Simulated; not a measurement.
# Deformation potentials of Zr2CO2 (MXene monolayer) by GW, part 2 of 3

Aim: how the gap of Zr2CO2 (MXene monolayer) follows strain, by a semilocal functional, a hybrid and G0W0.

A semilocal functional, HSE06 and G0W0, plane waves, PAW. Known limits of the many-body steps: not at the basis limit; coarse mesh for a sheet; no spin-orbit coupling.

So far. Step 4 (Unstrained: PBE+SOC): The gap stands −0.02 eV against PBE. Step 5 (Unstrained: HSE06): The gap stands +0.73 eV against PBE.

## Step 6: Biaxial in xy +1.0 %: PBE

This step: DFT, PBE, plane waves, PAW; PAW set soft_1.

The cell differs from the one that the last finished run ended in (a 3.307 → 3.341 Å, b 3.307 → 3.341 Å).

File input.yaml:

```yaml
crystal:
  lattice:
    - [3.3405295273, 0.0, 0.0]
    - [-1.6702647636, 2.8929834327, 0.0]
    - [0.0, 0.0, 32.5]
  atoms:
    - { symbol: C, position: [0.0, 0.0, 0.5] }
    - { symbol: Zr, position: [0.3333333333, 0.6666666667, 0.5428549871] }
    - { symbol: Zr, position: [0.6666666667, 0.3333333333, 0.4571450129] }
    - { symbol: O, position: [0.6666666667, 0.3333333333, 0.5705932748] }
    - { symbol: O, position: [0.3333333333, 0.6666666667, 0.4294067252] }
  periodic: [true, true, false]
kpoints:
  mp_grid: { grid: [6, 6, 1] }
  band_path:
    path: [[0.0, 0.0, 0.0], [0.5, 0.0, 0.0], [0.3333333333, 0.3333333333, 0.0]]
    npoints: 1
hamiltonian:
  xc: pbe
  pseudopotentials: { kind: paw, paw: { folder: soft_1 } }
scf:
  occupations: { method: fermi_dirac, width: 0.02 }
  n_extra_bands: 5
output:
  eigenvalues: true
```

The run is started by

```
dft run input.yaml --threads 8 --pin off --max-ram 17510MiB --backend cpu --events-out ev --progress --plain --runs-dir out
```

Numbers of over 12 decimals in the logs are rounded to 6 here.

The program printed:

```text
[...]
Crystal: 5 atoms, lattice volume = 314.083 Å³
Basis set: ecut = 420 eV, 6229 PW (Γ)
Bands: 25, of which v1, the nominal top of the filled ones, is band 20 counted from 1 (19 counted from 0)
Symmetry: 12 space group operations
[...]
k-points: 7 of 36
[...]
--- Band table (eV; the first three rows and the last of 7) ---
  k-point 0: bands = [... 16 lower, -9.2890, -6.3669, -5.2569, -5.2569, -3.4843, -3.4843, -3.0069, -2.0549, ... 1 higher]
  k-point 1: bands = [... 16 lower, -8.9918, -6.7476, -6.0795, -5.9493, -3.7335, -2.6237, -2.5182, -1.8132, ... 1 higher]
  k-point 2: bands = [... 16 lower, -8.9535, -7.6301, -6.5041, -6.3715, -4.0704, -1.9752, -1.8467, -1.3975, ... 1 higher]
  k-point 6: bands = [... 16 lower, -8.8875, -7.4554, -7.3952, -7.3952, -3.1804, -2.3235, -2.3235, -1.4821, ... 1 higher]
[key lines of the parts left out:]
SCF converged after 11 iterations
Free energy (F): -9759.675769 eV
Fermi energy:    -4.744548 eV
```

Wall time 1.2 s (8 threads of Arm Neoverse V1, shared host); peak memory 0.63 GiB; 7.5 s of CPU time.

This step gave:

* gap: 1.033 eV
* valence top at: Γ
* conduction bottom at: M
* least direct gap: 1.773 eV
* ionisation potential (top face): 5.256 eV
* electron affinity (top face): 4.223 eV

The gap is indirect, with the least direct gap 0.74 eV higher.

## Step 7: Biaxial in xy +1.0 %: G0W0

This step: G0W0 on PBE, plane waves, PAW; PAW set soft_1.

input.yaml, the sections that differ from step 6:

```yaml
kpoints:
  mp_grid: { grid: [6, 6, 1] }
scf:
  occupations: { method: fixed }
gw:
  n_empty_bands: 324
  ecut_chi: 60.0
  qp_bands: [v2, c2]
  qp_kpoints: band_edges
  screening: { model: contour_deformation }
# crystal, hamiltonian: as in step 6
# output: removed
```

The program printed:

```text
[...]
Crystal: 5 atoms, lattice volume = 314.083 Å³
Basis set: ecut = 420 eV, 6229 PW (Γ)
Bands: 25, of which v1, the nominal top of the filled ones, is band 20 counted from 1 (19 counted from 0)
Symmetry: 12 space group operations
[...]
k-points: 7 of 36
[...]
1    22     -2.6235   -11.4629    -4.8581   -17.2990  0.7179    -1.5939    -1.6454  root
[...]
6    19     -7.3950   -20.5707     3.2683   -17.1621  0.6927    -7.5360    -7.5354  root
     6    20     -7.3950   -20.5707     3.2683   -17.1621  0.6927    -7.5360    -7.5354  root
     6    21     -3.1801   -11.3014    -4.7307   -17.0174  0.7280    -2.1446    -2.1949  root
     6    22     -2.3233   -10.2536    -5.2074   -16.4004  0.7187    -1.3351    -1.3838  root
[key lines of the parts left out:]
SCF converged after 10 iterations
Free energy (F): -9759.675769 eV
Fermi energy:    -5.256610 eV
```

Elapsed: 50 s, on 8 threads; peak memory 2.9 GiB.

Numbers from this step:

| Item | Value |
| --- | --- |
| bands summed | 344 |
| plane waves in the screening matrix | 329 |
| G0W0 gap on the mesh | 1.811 eV |
| k of the valence top | 0, 0, 0 |
| k of the conduction bottom | 0, -0.5, 0 |
| starting gap on the mesh | 1.033 eV |
| least direct G0W0 gap on the computed points | 2.669 eV |

The gap on the mesh goes from 1.03 eV to 1.81 eV, a correction of +0.78 eV. Between the two edge states, bare exchange in place of the xc potential would open the gap by 6.09 eV, and correlation takes back 5.31 eV.

## Step 8: Biaxial in xy +1.0 %: PBE+SOC

This step: DFT, PBE with spin-orbit coupling, plane waves, PAW; PAW set soft_1.

Changes to input.yaml since step 7:

```diff
@@ -14,12 +14,15 @@
   mp_grid: { grid: [6, 6, 1] }
+  band_path:
+    path: [[0.0, 0.0, 0.0], [0.5, 0.0, 0.0], [0.3333333333, 0.3333333333, 0.0]]
+    npoints: 1
 hamiltonian:
   xc: pbe
-  pseudopotentials: { kind: paw, paw: { folder: soft_1 } }
+  pseudopotentials: { kind: paw_fr, paw: { folder: soft_1 } }
 scf:
-  occupations: { method: fixed }
-gw:
-  n_empty_bands: 324
-  ecut_chi: 60.0
-  qp_bands: [v2, c2]
-  qp_kpoints: band_edges
-  screening: { model: contour_deformation }
+  occupations: { method: fermi_dirac, width: 0.02 }
+  n_extra_bands: 10
+magnetization:
+  noncollinear: true
+  spin_orbit: true
+output:
+  eigenvalues: true
```

The program printed:

```text
[...]
Crystal: 5 atoms, lattice volume = 314.083 Å³
Basis set: ecut = 420 eV, 6229 PW (Γ)
Bands: 50, of which v1, the nominal top of the filled ones, is band 40 counted from 1 (39 counted from 0)
Symmetry: 12 space group operations + 12 with time reversal
[...]
k-points: 7 of 36
Projection manifold: j_resolved (fully-relativistic pseudo-atomic orbitals)
[...]
k-point 0: bands = [... 36 lower, -5.2737, -5.2737, -5.2405, -5.2405, -3.4893, -3.4893, -3.4810, -3.4810, ... 6 higher]
  k-point 1: bands = [... 36 lower, -6.0804, -6.0804, -5.9483, -5.9483, -3.7331, -3.7331, -2.6255, -2.6255, ... 6 higher]
  k-point 2: bands = [... 36 lower, -6.5088, -6.5088, -6.3655, -6.3655, -4.0697, -4.0697, -1.9768, -1.9768, ... 6 higher]
  k-point 6: bands = [... 36 lower, -7.4008, -7.4008, -7.3746, -7.3746, -3.1794, -3.1794, -2.3233, -2.3233, ... 6 higher]
[key lines of the parts left out:]
SCF converged after 10 iterations
Magnetization: |M| = 0.0000 μB,  M = (+0.0000, +0.0000, +0.0000) μB
Free energy (F): -9761.387452 eV
Fermi energy:    -4.741256 eV
```

Run time: 6.9 s. Hardware: 8 threads; peak memory 1.6 GiB.

This step gave:

```
gap                             : 1.017 eV
valence top at                  : Γ
conduction bottom at            : M
least direct gap                : 1.751 eV
ionisation potential (top face) : 5.240 eV
electron affinity (top face)    : 4.223 eV
```

The gap stands −0.02 eV against PBE.

## Step 9: Biaxial in xy +1.0 %: HSE06

This step: DFT, HSE06, plane waves, PAW; PAW set soft_1.

input.yaml, the sections that differ from step 8:

```yaml
hamiltonian:
  xc: hse06
  pseudopotentials: { kind: paw, paw: { folder: soft_1 } }
scf:
  occupations: { method: fixed }
  n_extra_bands: 5
output:
  eigenvalues: true
  write_density: true
  write_potential: true
  elf: true
  volumetric_format: npy
# crystal, kpoints: as in step 8
# magnetization: removed
```

The program printed:

```text
[...]
Crystal: 5 atoms, lattice volume = 314.083 Å³
Basis set: ecut = 420 eV, 6229 PW (Γ)
Bands: 25, of which v1, the nominal top of the filled ones, is band 20 counted from 1 (19 counted from 0)
Symmetry: 12 space group operations
[...]
k-points: 7 of 36
[...]
SCF iter   8: F=-9759.679482 eV  HF=-9759.679557 eV  |F-HF|=7.47e-5  |Δ(HF+E_count)|=   8.71e-5  Δρ=1.62e-4  dr2=8.89e-5  ethr=9.39e-7  ⟨swp⟩=3.0  Hψ=422  notcnv=0
[...]
k-point 0: bands = [... 16 lower, -10.4760, -7.0788, -5.7813, -5.7813, -3.1056, -3.1056, -2.6701, -1.4690, ... 1 higher]
  k-point 1: bands = [... 16 lower, -10.1723, -7.3809, -6.8043, -6.4948, -3.4161, -2.1685, -2.0907, -1.2553, ... 1 higher]
  k-point 2: bands = [... 16 lower, -10.1482, -8.4841, -7.2519, -7.0091, -3.8330, -1.4237, -1.2873, -0.8166, ... 1 higher]
  k-point 6: bands = [... 16 lower, -10.0907, -8.2844, -8.2648, -8.2648, -2.7535, -1.8066, -1.8066, -0.8830, ... 1 higher]
  the weakly bound empty levels are not read free of the cell's end (exact_exchange)
[key lines of the parts left out:]
Free energy (F): -9764.144851 eV
Fermi energy:    -5.781320 eV
```

Run time: 33 s. Hardware: 8 threads; peak memory 4.4 GiB.

Numbers from this step:

- gap: 1.766 eV
- valence top at: Γ
- conduction bottom at: M
- least direct gap: 2.676 eV
- ionisation potential (top face): 5.780 eV
- electron affinity (top face): 4.015 eV

The gap stands +0.73 eV against PBE.

## Step 10: Biaxial in xy -4.0 %: PBE

This step: DFT, PBE, plane waves, PAW; PAW set soft_1.

The cell differs from the one that the last finished run ended in (a 3.341 → 3.175 Å, b 3.341 → 3.175 Å).

File input.yaml:

```yaml
crystal:
  lattice:
    - [3.1751567784, 0.0, 0.0]
    - [-1.5875783892, 2.7497664311, 0.0]
    - [0.0, 0.0, 32.5]
  atoms:
    - { symbol: C, position: [0.0, 0.0, 0.5] }
    - { symbol: Zr, position: [0.3333333333, 0.6666666667, 0.543584963] }
    - { symbol: Zr, position: [0.6666666667, 0.3333333333, 0.456415037] }
    - { symbol: O, position: [0.6666666667, 0.3333333333, 0.573980021] }
    - { symbol: O, position: [0.3333333333, 0.6666666667, 0.426019979] }
  periodic: [true, true, false]
kpoints:
  mp_grid: { grid: [6, 6, 1] }
  band_path:
    path: [[0.0, 0.0, 0.0], [0.5, 0.0, 0.0], [0.3333333333, 0.3333333333, 0.0]]
    npoints: 1
hamiltonian:
  xc: pbe
  pseudopotentials: { kind: paw, paw: { folder: soft_1 } }
scf:
  occupations: { method: fermi_dirac, width: 0.02 }
  n_extra_bands: 5
output:
  eigenvalues: true
```

The program printed:

```text
[...]
Crystal: 5 atoms, lattice volume = 283.756 Å³
Basis set: ecut = 420 eV, 5557 PW (Γ)
Bands: 25, of which v1, the nominal top of the filled ones, is band 20 counted from 1 (19 counted from 0)
Symmetry: 12 space group operations
[...]
k-points: 7 of 36
[...]
--- Band table (eV; the first three rows and the last of 7) ---
  k-point 0: bands = [... 16 lower, -10.1600, -7.0602, -5.5731, -5.5731, -3.5645, -3.5645, -3.4244, -2.2480, ... 1 higher]
  k-point 1: bands = [... 16 lower, -9.6374, -7.2393, -6.7783, -6.2475, -4.1459, -2.7801, -2.6487, -1.9755, ... 1 higher]
  k-point 2: bands = [... 16 lower, -9.5040, -8.3965, -7.2088, -6.5754, -4.7357, -2.5108, -1.7571, -1.2701, ... 1 higher]
  k-point 6: bands = [... 16 lower, -9.3010, -8.1787, -8.1787, -8.0903, -3.3313, -2.1201, -2.1201, -1.5170, ... 1 higher]
[key lines of the parts left out:]
SCF converged after 10 iterations
Free energy (F): -9759.336942 eV
Fermi energy:    -5.279865 eV
```

It took 1.1 s on 8 threads; peak memory 0.61 GiB; 6.9 s of CPU time.

Numbers from this step:

```yaml
gap: 0.5946 eV
valence_top_at: Γ
conduction_bottom_at: M
least_direct_gap: 1.484 eV
ionisation_potential_top_face: 5.573 eV
electron_affinity_top_face: 4.978 eV
```

The gap is indirect, with the least direct gap 0.89 eV higher.

## Step 11: Biaxial in xy -4.0 %: G0W0

This step: G0W0 on PBE, plane waves, PAW; PAW set soft_1.

input.yaml, the sections that differ from step 10:

```yaml
kpoints:
  mp_grid: { grid: [6, 6, 1] }
scf:
  occupations: { method: fixed }
gw:
  n_empty_bands: 324
  ecut_chi: 60.0
  qp_bands: [v2, c2]
  qp_kpoints: band_edges
  screening: { model: contour_deformation }
# crystal, hamiltonian: as in step 10
# output: removed
```

The program printed:

```text
[...]
Crystal: 5 atoms, lattice volume = 283.756 Å³
Basis set: ecut = 420 eV, 5557 PW (Γ)
Bands: 25, of which v1, the nominal top of the filled ones, is band 20 counted from 1 (19 counted from 0)
Symmetry: 12 space group operations
[...]
k-points: 7 of 36
[...]
1    22     -2.7799   -11.6056    -5.0722   -17.5835  0.7080    -1.8174    -1.8742  root
[...]
4    19     -7.3270   -17.7425     1.9807   -15.7528  0.6958    -7.3360    -7.3360  root
     4    20     -7.0269   -20.6479     2.9940   -17.5819  0.7018    -7.0991    -7.0989  root
     4    21     -3.8864   -11.5910    -4.3240   -16.7332  0.7212    -3.0281    -3.0682  root
     4    22     -2.8752   -11.9164    -4.4156   -17.1851  0.7047    -1.9761    -2.0222  root
[key lines of the parts left out:]
SCF converged after 10 iterations
Free energy (F): -9759.336942 eV
Fermi energy:    -5.572818 eV
```

Elapsed: 40 s, on 8 threads; peak memory 2.7 GiB.

Numbers from this step:

| Item | Value |
| --- | --- |
| bands summed | 344 |
| plane waves in the screening matrix | 257 |
| G0W0 gap on the mesh | 1.202 eV |
| k of the valence top | 0, 0, 0 |
| k of the conduction bottom | 0, -0.5, 0 |
| starting gap on the mesh | 0.5946 eV |
| least direct G0W0 gap on the computed points | 2.197 eV |

The gap on the mesh goes from 0.59 eV to 1.20 eV, a correction of +0.61 eV. Between the two edge states, bare exchange in place of the xc potential would open the gap by 5.80 eV, and correlation takes back 5.19 eV.

## Step 12: Biaxial in xy -4.0 %: PBE+SOC

This step: DFT, PBE with spin-orbit coupling, plane waves, PAW; PAW set soft_1.

Changes to input.yaml since step 11:

```diff
@@ -14,12 +14,15 @@
   mp_grid: { grid: [6, 6, 1] }
+  band_path:
+    path: [[0.0, 0.0, 0.0], [0.5, 0.0, 0.0], [0.3333333333, 0.3333333333, 0.0]]
+    npoints: 1
 hamiltonian:
   xc: pbe
-  pseudopotentials: { kind: paw, paw: { folder: soft_1 } }
+  pseudopotentials: { kind: paw_fr, paw: { folder: soft_1 } }
 scf:
-  occupations: { method: fixed }
-gw:
-  n_empty_bands: 324
-  ecut_chi: 60.0
-  qp_bands: [v2, c2]
-  qp_kpoints: band_edges
-  screening: { model: contour_deformation }
+  occupations: { method: fermi_dirac, width: 0.02 }
+  n_extra_bands: 10
+magnetization:
+  noncollinear: true
+  spin_orbit: true
+output:
+  eigenvalues: true
```

The program printed:

```text
[...]
Crystal: 5 atoms, lattice volume = 283.756 Å³
Basis set: ecut = 420 eV, 5557 PW (Γ)
Bands: 50, of which v1, the nominal top of the filled ones, is band 40 counted from 1 (39 counted from 0)
Symmetry: 12 space group operations + 12 with time reversal
[...]
k-points: 7 of 36
Projection manifold: j_resolved (fully-relativistic pseudo-atomic orbitals)
[...]
k-point 0: bands = [... 36 lower, -5.5873, -5.5873, -5.5588, -5.5588, -3.5693, -3.5693, -3.5692, -3.5692, ... 6 higher]
  k-point 1: bands = [... 36 lower, -6.7786, -6.7786, -6.2466, -6.2466, -4.1450, -4.1450, -2.7808, -2.7808, ... 6 higher]
  k-point 2: bands = [... 36 lower, -7.2094, -7.2094, -6.5726, -6.5726, -4.7347, -4.7347, -2.5100, -2.5100, ... 6 higher]
  k-point 6: bands = [... 36 lower, -8.1864, -8.1864, -8.0673, -8.0673, -3.3304, -3.3304, -2.1202, -2.1202, ... 6 higher]
[key lines of the parts left out:]
SCF converged after 10 iterations
Magnetization: |M| = 0.0000 μB,  M = (+0.0000, +0.0000, +0.0000) μB
Free energy (F): -9761.049148 eV
Fermi energy:    -5.277002 eV
```

Elapsed: 6.2 s, on 8 threads; peak memory 1.5 GiB; 46 s of CPU time.

This step gave:

| Property | Result |
| --- | --- |
| gap | 0.5812 eV |
| valence top at | Γ |
| conduction bottom at | M |
| least direct gap | 1.480 eV |
| ionisation potential (top face) | 5.559 eV |
| electron affinity (top face) | 4.977 eV |

The gap stands −0.01 eV against PBE.

## Step 13: Biaxial in xy -4.0 %: HSE06

This step: DFT, HSE06, plane waves, PAW; PAW set soft_1.

Changes to input.yaml since step 12:

```diff
@@ -18,10 +18,7 @@
 hamiltonian:
-  xc: pbe
-  pseudopotentials: { kind: paw_fr, paw: { folder: soft_1 } }
+  xc: hse06
+  pseudopotentials: { kind: paw, paw: { folder: soft_1 } }
 scf:
-  occupations: { method: fermi_dirac, width: 0.02 }
-  n_extra_bands: 10
-magnetization:
-  noncollinear: true
-  spin_orbit: true
+  occupations: { method: fixed }
+  n_extra_bands: 5
 output:
```

The program printed:

```text
[...]
Crystal: 5 atoms, lattice volume = 283.756 Å³
Basis set: ecut = 420 eV, 5557 PW (Γ)
Bands: 25, of which v1, the nominal top of the filled ones, is band 20 counted from 1 (19 counted from 0)
Symmetry: 12 space group operations
[...]
k-points: 7 of 36
[...]
SCF iter   8: F=-9759.338109 eV  HF=-9759.338124 eV  |F-HF|=1.57e-5  |Δ(HF+E_count)|=   4.81e-6  Δρ=1.04e-4  dr2=2.38e-5  ethr=2.48e-7  ⟨swp⟩=3.7  Hψ=473  notcnv=0
[...]
k-point 0: bands = [... 16 lower, -11.4217, -7.8617, -6.1535, -6.1535, -3.2091, -3.2091, -3.1484, -1.7020, ... 1 higher]
  k-point 1: bands = [... 16 lower, -10.8867, -7.9475, -7.6050, -6.8506, -3.8908, -2.3596, -2.2566, -1.4577, ... 1 higher]
  k-point 2: bands = [... 16 lower, -10.7724, -9.3566, -8.0578, -7.2615, -4.5892, -2.0102, -1.2436, -0.7172, ... 1 higher]
  k-point 6: bands = [... 16 lower, -10.5644, -9.1513, -9.1513, -9.0221, -2.9606, -1.6145, -1.6145, -0.9485, ... 1 higher]
  the weakly bound empty levels are not read free of the cell's end (exact_exchange)
[key lines of the parts left out:]
Free energy (F): -9763.890503 eV
Fermi energy:    -6.153450 eV
```

Run time: 27 s. Hardware: 8 threads; peak memory 3.7 GiB.

Numbers from this step:

```yaml
gap: 1.281 eV
valence_top_at: Γ
conduction_bottom_at: M
least_direct_gap: 2.307 eV
ionisation_potential_top_face: 6.153 eV
electron_affinity_top_face: 4.872 eV
```

The gap stands +0.69 eV against PBE.

## Step 14: Uniaxial along x -3.0 %: PBE

This step: DFT, PBE, plane waves, PAW; PAW set soft_1.

The cell differs from the one that the last finished run ended in (a 3.175 → 3.208 Å, b 3.175 → 3.283 Å, γ 120.0 → 119.3°).

File input.yaml:

```yaml
crystal:
  lattice:
    - [3.2082313282, 0.0, 0.0]
    - [-1.6041156641, 2.8643400324, 0.0]
    - [0.0, 0.0, 32.5]
  atoms:
    - { symbol: C, position: [0.0, 0.0, 0.5] }
    - { symbol: Zr, position: [0.3365781665, 0.673156333, 0.5432329223] }
    - { symbol: Zr, position: [0.6634218335, 0.326843667, 0.4567670777] }
    - { symbol: O, position: [0.6650329139, 0.3300658279, 0.572245274] }
    - { symbol: O, position: [0.3349670861, 0.6699341721, 0.427754726] }
  periodic: [true, true, false]
kpoints:
  mp_grid: { grid: [6, 6, 1] }
  band_path:
    path: [[0.0, 0.0, 0.0], [0.5, 0.0, 0.0], [0.3333333333, 0.3333333333, 0.0]]
    npoints: 1
hamiltonian:
  xc: pbe
  pseudopotentials: { kind: paw, paw: { folder: soft_1 } }
scf:
  occupations: { method: fermi_dirac, width: 0.02 }
  n_extra_bands: 5
output:
  eigenvalues: true
  write_density: true
  write_potential: true
  elf: true
  volumetric_format: npy
```

The program printed:

```text
[...]
Crystal: 5 atoms, lattice volume = 298.658 Å³
Basis set: ecut = 420 eV, 5949 PW (Γ)
Bands: 25, of which v1, the nominal top of the filled ones, is band 20 counted from 1 (19 counted from 0)
Symmetry: 4 space group operations
[...]
k-points: 13 of 36
[...]
--- Band table (eV; the first three rows and the last of 13) ---
  k-point 0: bands = [... 16 lower, -9.7186, -6.6942, -5.4828, -5.3319, -3.6970, -3.3270, -3.1572, -2.2525, ... 1 higher]
  k-point 1: bands = [... 16 lower, -9.3548, -7.0596, -6.4389, -5.9682, -4.0506, -2.5398, -2.4983, -1.8114, ... 1 higher]
  k-point 2: bands = [... 16 lower, -9.2371, -8.0539, -6.8807, -6.3385, -4.4638, -2.2570, -1.7236, -1.3090, ... 1 higher]
  k-point 12: bands = [... 16 lower, -9.0345, -8.0106, -7.3648, -6.9962, -3.7124, -2.2535, -1.9562, -1.3642, ... 1 higher]
[key lines of the parts left out:]
SCF converged after 10 iterations
Free energy (F): -9759.617342 eV
Fermi energy:    -4.992419 eV
```

Run time: 2.1 s. Hardware: 8 threads; peak memory 0.8 GiB; 14 s of CPU time.

Numbers from this step:

```
gap                             : 0.6790 eV
valence top at                  : Γ
conduction bottom at            : k = (0.000, -0.500, 0.000)
least direct gap                : 1.611 eV
ionisation potential (top face) : 5.332 eV
electron affinity (top face)    : 4.653 eV
```

The gap is indirect, with the least direct gap 0.93 eV higher.

(Continued in part 3 of 3.)

[Paths, hosts, dates, memory and timing lines, banners, echoed tables and standing remarks are left out of the program output.]

[Logs are printed without paths, hosts, clocks, repeated set-up lines and the standing remarks that a program may print on its own settings, such as how far it seeks lower states.]

[Runs of the session that timed out or met a known fault of the program may be left out.]

[Cells called generated may have been cut or substituted from an entry of the Crystallography Open Database or the Materials Project.]

[Hosts, paths, dates, database ids (printed as entryN), source tags and the programs' standing remarks are cut or masked in the printed files.]
